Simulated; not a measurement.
# SnPt (model cell, started as CsCl type), mode at q = (0, -0.5, -0.5) of 45.0i cm⁻¹, pattern of space group no. 51: energy from the parent against largest atomic shift, fitted and tested on a withheld row

System: SnPt (model cell, started as CsCl type), mode at q = (0, -0.5, -0.5) of 45.0i cm⁻¹, pattern of space group no. 51, 2 Pt and 2 Sn in the cell. Cell as run: a = 3.381, b = 4.781, c = 4.781 Å, angles 90.0, 90.0, 90.0°, 4 atoms. From the study “SnPt (model cell, started as CsCl type): a soft mode frozen in”.

Method: DFT PBE, scalar-relativistic, plane waves, PAW. Settings shared by all rows: cutoff 420 eV, Methfessel-Paxton occupations, smearing width 0.15 eV. Each path keeps the symmetry of its pattern, so a lower phase may lie along a pattern not tried. Spin-orbit coupling is left out, which can matter for the heavy elements here. The starting cell was built on a prototype and not taken from a measurement, so the phase need not exist.

Computed values, one withheld:

| largest atomic shift (Å) | energy from the parent (meV/atom) |
| --- | --- |
| 0 | 0.00 |
| 0.04 | -0.73 |
| 0.08 | -2.52 |
| 0.14 | -5.78 |
| 0.22 | ? |
| 0.32 | -1.87 |
| 0.45 | 32.35 |

Q: What energy from the parent should the row at largest atomic shift = 0.22 Å hold? Fit a suitable law to the other rows.

**Law.** Measured from the parent, where it is zero, the energy is expanded in even powers of the amplitude, as for a mode whose two signs are alike. In symbols, E = c2 u² + c4 u⁴ + c6 u⁶, with energy from the parent in meV/atom.

**Fit.** Least squares on 5 rows gives c2 = -385.216, c4 = 4497.44 and c6 = -8919.76.

| largest atomic shift (Å) | computed | fit | computed − fit |
| --- | --- | --- | --- |
| 0.04 | -0.73 | -0.605 | -0.125 |
| 0.08 | -2.52 | -2.284 | -0.236 |
| 0.14 | -5.78 | -5.890 | 0.110 |
| 0.32 | -1.87 | -1.865 | -0.005 |
| 0.45 | 32.35 | 32.349 | 0.001 |

The quadratic term is negative, so the parent is unstable along this mode; the fit's minimum lies at u = 0.224 Å, 9.13 meV/atom down.

**Prediction.** At largest atomic shift = 0.22 Å the law predicts -9.120 meV/atom. The computed value is -7.97 meV/atom, 1.150 above the prediction (12.6 % of it). The row lies between fitted rows, so this is an interpolation. The miss is 8.9 times the rms residual of the fit, 0.129.

So the prediction fails: the law follows the fitted rows but not this one.

Measured cost of this study's runs, whether or not they are used above (PBE, SnPt, cutoff 420 eV), all on 4 threads of Intel Xeon Platinum 8259CL at 2.50GHz (Skylake/Cascade Lake), shared host:

| run | atoms | k-mesh | q-mesh | runs | wall time |
| --- | --- | --- | --- | --- | --- |
| SCF | 2 | 6×6×6 | – | 1 | 0.81 s |
| cell relaxation | 2 | 12×12×12 | – | 2 | 7.2 to 7.7 s each |
| SCF | 2 | 12×12×12 | – | 1 | 1.8 s |
| DFPT phonons | 2 | 12×12×12 | 4×4×4 | 1 | 7.3 min |
| SCF | 4 | 12×8×8 | – | 7 | 4 to 6.8 s each |

[Hosts, paths, dates, database ids (printed as entryN), source tags and the programs' standing remarks are cut or masked in the printed files.]
